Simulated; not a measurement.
# Simulated STM of Pb(321), part 3 of 3

Aim: Tersoff-Hamann images and vacuum spectra of Pb(321).

Plane-wave DFT, PBE, built-in PAW (the session's first sound run).

So far, work function, upper face (eV): step 2 (relaxing the slab) 3.74; step 3 (band densities for the images) 3.73.

## (4) Varying the input

Level of this step: plane-wave DFT, PBE, built-in PAW; Tersoff-Hamann images.

A run with a changed input: it repeats the earlier run that gave the images with kpoints.mp_grid.grid from [10, 8, 1] to [3, 2, 1]; its output block differs too.

input.yaml reads:

```yaml
crystal:
  lattice:
    - [6.06248711, 0.0, 0.0]
    - [-2.02082904, 7.5612499, 0.0]
    - [0.0, 0.0, 25.5991304585]
  atoms:
    - { symbol: Pb, position: [0.28571429, 0.35714286, 0.3320425283] }
    - { symbol: Pb, position: [0.71428571, 0.14285714, 0.3578821393] }
    - { symbol: Pb, position: [0.14285714, 0.92857143, 0.3837217504] }
    - { symbol: Pb, position: [0.57142857, 0.71428571, 0.4095613614] }
    - { symbol: Pb, position: [0.0013975848, 0.4930581584, 0.4303663148] }
    - { symbol: Pb, position: [0.428576956, 0.2772996694, 0.4581259069] }
    - { symbol: Pb, position: [0.8539756765, 0.0669772891, 0.487990139] }
    - { symbol: Pb, position: [0.2784561823, 0.8473723306, 0.5131521189] }
    - { symbol: Pb, position: [0.7059896502, 0.6331363869, 0.5388441765] }
    - { symbol: Pb, position: [0.1363610475, 0.4167376087, 0.5661119555] }
    - { symbol: Pb, position: [0.5652428483, 0.1967778835, 0.5935572677] }
    - { symbol: Pb, position: [-0.0088597243, -0.0182510159, 0.6175000643] }
    - { symbol: Pb, position: [0.4281259612, 0.7679808128, 0.6416667319] }
    - { symbol: Pb, position: [0.8596372879, 0.5701013586, 0.6617144163] }
kpoints:
  mp_grid: { grid: [3, 2, 1] }
hamiltonian:
  xc: pbe
scf:
  occupations: { method: fermi_dirac, width: 0.05 }
  convergence: { dr2_threshold: 1.0e-09 }
  n_extra_bands: 28
efield:
  axis: 3
  dipole_correction: true
  ramp_position: 0.97
  ramp_width: 0.06
output:
  band_densities: [{ e_range: [-0.7, 0] }, { e_range: [0, 0.7] }]
  write_potential: true
  write_density: true
  volumetric_format: npy
```

On the command line:

```bash
dft run input.yaml --threads 4 --pin off --max-ram 6144MiB --backend cpu --events-out ev --progress --plain --runs-dir out
```

Numbers of over 12 decimals in the logs are rounded to 6 here.

Output:

```text
[...]
Crystal: 14 atoms, lattice volume = 1173.464 Å³
Basis set: ecut = 420 eV, 22917 PW (Γ)
Bands: 126, of which v1, the nominal top of the filled ones, is band 98 counted from 1 (97 counted from 0)
Symmetry: 1 space group operations
[...]
k-points: 4 of 6 (time reversal used)
[...]
SCF iter   1: F=—  HF=-166687.847499 eV  |F-HF|=—  |Δ(HF+E_count)|=         —  Δρ=1.34e-3  dr2=7.06e-2  ethr=1.77e-3  p=-0.007 e·Å  D=-1.11e-3 V/Å  ΔV_dip=0.03 eV  dr2_dipole=1.41e-3  V_vac-E_F(+/−)=3.68/3.65 eV  ⟨swp⟩=6.0  Hψ=1945  notcnv=0  defer=50
[...]
SCF iter  10: F=-166687.845987 eV  HF=-166687.845987 eV  |F-HF|=2.91e-11  |Δ(HF+E_count)|=   1.08e-9  Δρ=9.95e-8  dr2=2.36e-10  ethr=1.00e-12  p=-0.005 e·Å  D=-8.41e-4 V/Å  ΔV_dip=0.02 eV  dr2_dipole=2.62e-11  V_vac-E_F(+/−)=3.78/3.76 eV  ⟨swp⟩=13.8  Hψ=2444  notcnv=0
SCF 1 converged in 10 iterations: F = -166687.845987 eV  dr2 = 2.36e-10
[...]
WARN: The output density's exchange-correlation potential varies sharply where the density is thin. Do not read a vacuum level from v_tot or v_xc, or from such a field of the output density. On a cell that repeats whose density bears no net charge and no dipole along the vacuum's axis use v_es (v_loc + v_h of the components); under efield.dipole_correction with no amplitude use v_es + v_field, which holds any externa [...]
SCF converged after 10 iterations
Free energy (F): -166687.845987 eV
[...]
Internal energy: -166687.755084 eV  (E = F + TS)
E sigma→0 (E₀):  -166687.800536 eV
Entropy (-TS):   -0.090903 eV (-6.493 meV/atom)
Fermi energy:    1.558623 eV
Dipole field:    D = -0.000844 V/Å  (p = -0.005472 e·Å, saw-weighted, corrected)
Work function:   Φ+ = 3.7837 eV   Φ− = 3.7621 eV
[...]
--- Band table (eV) ---
  k-point 0: bands = [... 94 lower, 0.6230, 0.8509, 0.9072, 1.4353, 1.6553, 1.8329, 2.1947, 2.5252, ... 24 higher]
  k-point 1: bands = [... 94 lower, 0.5377, 0.6855, 0.8481, 0.8761, 1.1491, 1.4902, 1.7825, 1.9042, ... 24 higher]
  k-point 2: bands = [... 94 lower, 0.9622, 1.1539, 1.4288, 1.5594, 1.8202, 2.0670, 2.3005, 2.6719, ... 24 higher]
  k-point 3: bands = [... 94 lower, 0.7212, 0.9492, 1.4441, 1.5200, 1.7110, 2.0054, 2.3732, 2.6593, ... 24 higher]
--- Band densities, each state counted as filled ---
  window                                       electrons  max residual (eV)  cut levels
  e_range: [-0.7, 0]                            6.333333             2.6e-6           0
  e_range: [0, 0.7]                             4.333333             3.4e-5           0
```

It took 58 s on 4 threads of Arm Neoverse N1, shared host; peak memory 2.4 GiB; 2.9 min of CPU time.

| quantity | this run | earlier run | difference |
| --- | --- | --- | --- |
| work function, upper face (eV) | 3.784 | 3.733 | 0.051 |
| work function, lower face (eV) | 3.762 | 3.705 | 0.057 |
| dipole along the normal (e·Å) | -0.005472 | -0.007124 | 0.0017 |
| decay constant at -0.7 V (Å⁻¹) | 1.107 | 1.101 | 0.0062 |
| corrugation at -0.7 V, setpoint from 3.5 Å (Å) | 1.387 | 1.329 | 0.057 |
| decay constant at +0.7 V (Å⁻¹) | 0.9682 | 0.9837 | -0.015 |
| corrugation at +0.7 V, setpoint from 3.5 Å (Å) | 1.047 | 1.189 | -0.14 |

What moves beyond 0.01 in its unit (for the dipole 0.5 % and 5e-5 e·Å, for corrugations under 0.1 Å a tenth of their size): dipole along the normal (+0.00165 e·Å), corrugation at +0.7 V, setpoint from 3.5 Å (-0.142 Å), work function, lower face (+0.0574 eV), corrugation at -0.7 V, setpoint from 3.5 Å (+0.0573 Å) and work function, upper face (+0.0509 eV), among others.

The change shows in the results, which are not taken further.

## (5) A changed input

Another changed input: it repeats the earlier run that gave the images with crystal.symmetry to detect: false and basis.ecutwfc to 44.1 Ry; its output block differs too.

Edit input.yaml of step 4 so:

```diff
@@ -20,4 +20,5 @@
     - { symbol: Pb, position: [0.8596372879, 0.5701013586, 0.6617144163] }
+  symmetry: { detect: false }
 kpoints:
-  mp_grid: { grid: [3, 2, 1] }
+  mp_grid: { grid: [10, 8, 1] }
 hamiltonian:
@@ -38 +39,3 @@
   volumetric_format: npy
+basis:
+  ecutwfc: "44.1 Ry"
```

Output:

```text
[...]
Crystal: 14 atoms, lattice volume = 1173.464 Å³
Basis set: ecut = 600.011067 eV, 39145 PW (Γ)
Bands: 126, of which v1, the nominal top of the filled ones, is band 98 counted from 1 (97 counted from 0)
Symmetry: 1 space group operations
k-points: 42 of 80 (time reversal used)
[...]
SCF iter   1: F=—  HF=-166687.827769 eV  |F-HF|=—  |Δ(HF+E_count)|=         —  Δρ=9.16e-4  dr2=2.34e-2  ethr=1.77e-3  p=-0.007 e·Å  D=-1.11e-3 V/Å  ΔV_dip=0.03 eV  dr2_dipole=3.08e-4  V_vac-E_F(+/−)=3.66/3.64 eV  ⟨swp⟩=6.3  Hψ=20905  notcnv=0  defer=502
[...]
SCF iter   9: F=-166687.834195 eV  HF=-166687.834195 eV  |F-HF|=2.91e-11  |Δ(HF+E_count)|=  6.11e-10  Δρ=1.10e-7  dr2=1.88e-10  ethr=1.00e-12  p=-0.007 e·Å  D=-1.10e-3 V/Å  ΔV_dip=0.03 eV  dr2_dipole=6.87e-14  V_vac-E_F(+/−)=3.73/3.70 eV  ⟨swp⟩=15.3  Hψ=27085  notcnv=0
SCF 1 converged in 9 iterations: F = -166687.834195 eV  dr2 = 1.88e-10
[...]
SCF converged after 9 iterations
the last check of whether an eigenvalue changes by more than its tolerance under the output density was not made (no_room)
Free energy (F): -166687.834195 eV
[...]
Internal energy: -166687.768683 eV  (E = F + TS)
E sigma→0 (E₀):  -166687.801439 eV
Entropy (-TS):   -0.065512 eV (-4.679 meV/atom)
Fermi energy:    1.594755 eV
Dipole field:    D = -0.001099 V/Å  (p = -0.007124 e·Å, saw-weighted, corrected)
Work function:   Φ+ = 3.7327 eV   Φ− = 3.7046 eV
[...]
--- Band table (eV; the first three rows and the last of 42) ---
  k-point 0: bands = [... 94 lower, 0.6565, 0.8683, 0.9290, 1.4513, 1.6722, 1.8578, 2.2179, 2.5510, ... 24 higher]
  k-point 1: bands = [... 94 lower, 0.7504, 0.9207, 1.0672, 1.4567, 1.6774, 1.7957, 2.0710, 2.1858, ... 24 higher]
  k-point 2: bands = [... 94 lower, 0.4971, 0.8028, 0.9514, 1.2898, 1.4265, 1.7331, 1.9523, 2.2633, ... 24 higher]
  k-point 41: bands = [... 94 lower, 0.8644, 1.1580, 1.4425, 1.6800, 1.7310, 1.9756, 2.3110, 2.3613, ... 24 higher]
--- Band densities, each state counted as filled ---
  window                                       electrons  max residual (eV)  cut levels
  e_range: [-0.7, 0]                            5.850000             4.9e-6           0
  e_range: [0, 0.7]                             5.575000             1.8e-4           0
```

Run time: 14 min. Hardware: 4 threads; peak memory 5.3 GiB; 53 min of CPU time.

This step gave:

```yaml
energy_at_zero_smearing: -166687.8014 eV
decay_constant_at_plus_0p7_v: 0.9836 Å⁻¹
```

Tip height over the top atom over a1 and a2. Constant current at the density 4.722e-05 e/Å^3, sample bias -0.7 V.

Ten even steps from '0' (2.66 Å) to '9' (3.98 Å):
```
3333333333333444333333333
4444444444444444444444444
5555555555555555555555555
6666666666666666666666666
7777666666666666677777777
8887777776677777777888888
9888877777777777888899999
9988877776677778889999999
9988877666667778899999999
9988776666666778899999999
9887765555566778899999999
8776654444456677889999998
7665443333445667788888887
6544322222334566677777776
4432111011233445566666655
3211000000122334444444443
1100000000011222333333222
1000000000001111122211111
1110000000001111111111111
1111111111111111111111111
2222111122222222222222222
3222222233333333333333333
```
Columns: a1 from 0 to 0.96; rows upwards: a2 from 0 to 0.984.

Tip height over the top atom over a1 and a2. Constant current at the density 7.778e-05 e/Å^3, sample bias +0.7 V.

Ten even steps from '0' (2.77 Å) to '9' (3.96 Å):
```
2222223333333333322222222
3333333444444444333333333
4444444555555555444444444
5555555556666655555555555
6666666666666666666666666
7777776677777777777777777
8877777777777777778888888
8888777777777778888999999
9988777777777788899999999
9988776666667788899999999
9887766656667788899999999
8877655555566778899999999
7766544444456677888999888
6654332223345567778888877
5433211112234556667777665
3321100001223445555555544
2110000000112333444444332
1100000000111222333322221
1100000000111112222211111
1111111111111111111111111
1111111122222222221111111
2222222223333332222222222
```
Columns: a1 from 0 to 0.96; rows upwards: a2 from 0 to 0.984.

| quantity | this run | earlier run | difference |
| --- | --- | --- | --- |
| work function, upper face (eV) | 3.733 | 3.733 | -7.7e-5 |
| work function, lower face (eV) | 3.705 | 3.705 | -7.8e-5 |
| dipole along the normal (e·Å) | -0.007124 | -0.007124 | -3.3e-7 |
| decay constant at -0.7 V (Å⁻¹) | 1.101 | 1.101 | 1.9e-5 |
| corrugation at -0.7 V, setpoint from 3.5 Å (Å) | 1.329 | 1.329 | -2.0e-4 |
| decay constant at +0.7 V (Å⁻¹) | 0.9836 | 0.9837 | -3.2e-5 |
| corrugation at +0.7 V, setpoint from 3.5 Å (Å) | 1.189 | 1.189 | -2.9e-4 |

Nothing in the table moves by 0.01 in its unit (for the dipole 0.5 % and 5e-5 e·Å).

## (6) Outcome

| Item | Value |
| --- | --- |
| work function | 3.73 eV |
| filled states, sample bias -0.2 V, setpoint the mean density at 3.5 Å | corrugation 1.4 Å, highest over Pb |
| filled states, sample bias -0.7 V, setpoint the mean density at 3.5 Å | corrugation 1.3 Å, highest over Pb |
| filled states, sample bias -1.5 V, setpoint the mean density at 3.5 Å | corrugation 1.4 Å, highest over Pb |
| empty states, sample bias +0.2 V, setpoint the mean density at 3.5 Å | corrugation 1.2 Å, highest over Pb |
| empty states, sample bias +0.7 V, setpoint the mean density at 3.5 Å | corrugation 1.2 Å, highest over Pb |
| empty states, sample bias +1.5 V, setpoint the mean density at 3.5 Å | corrugation 1.3 Å, highest over Pb |

**Reading.** The bright spots lie over Pb in the filled states and over Pb in the empty states, with corrugations from 1.2 to 1.4 Å. Between 3 and 5 Å the density falls as exp(−2κz) with κ from 0.91 to 1.12 Å⁻¹, so the current drops by a factor of 6.2 to 9.5 per ångström. On this stepped face the corrugation is mostly the profile of the step. The Tersoff-Hamann model takes an s-wave tip and leaves out forces between tip and sample. The in-plane cell was held at the value typed in, not relaxed. Spin-orbit coupling is left out, which matters for the bands of elements this heavy.

[Logs are printed without paths, hosts, clocks, repeated set-up lines and the standing remarks that a program may print on its own settings, such as how far it seeks lower states.]

[Hosts, paths, dates, database ids (printed as entryN), source tags and the programs' standing remarks are cut or masked in the printed files.]
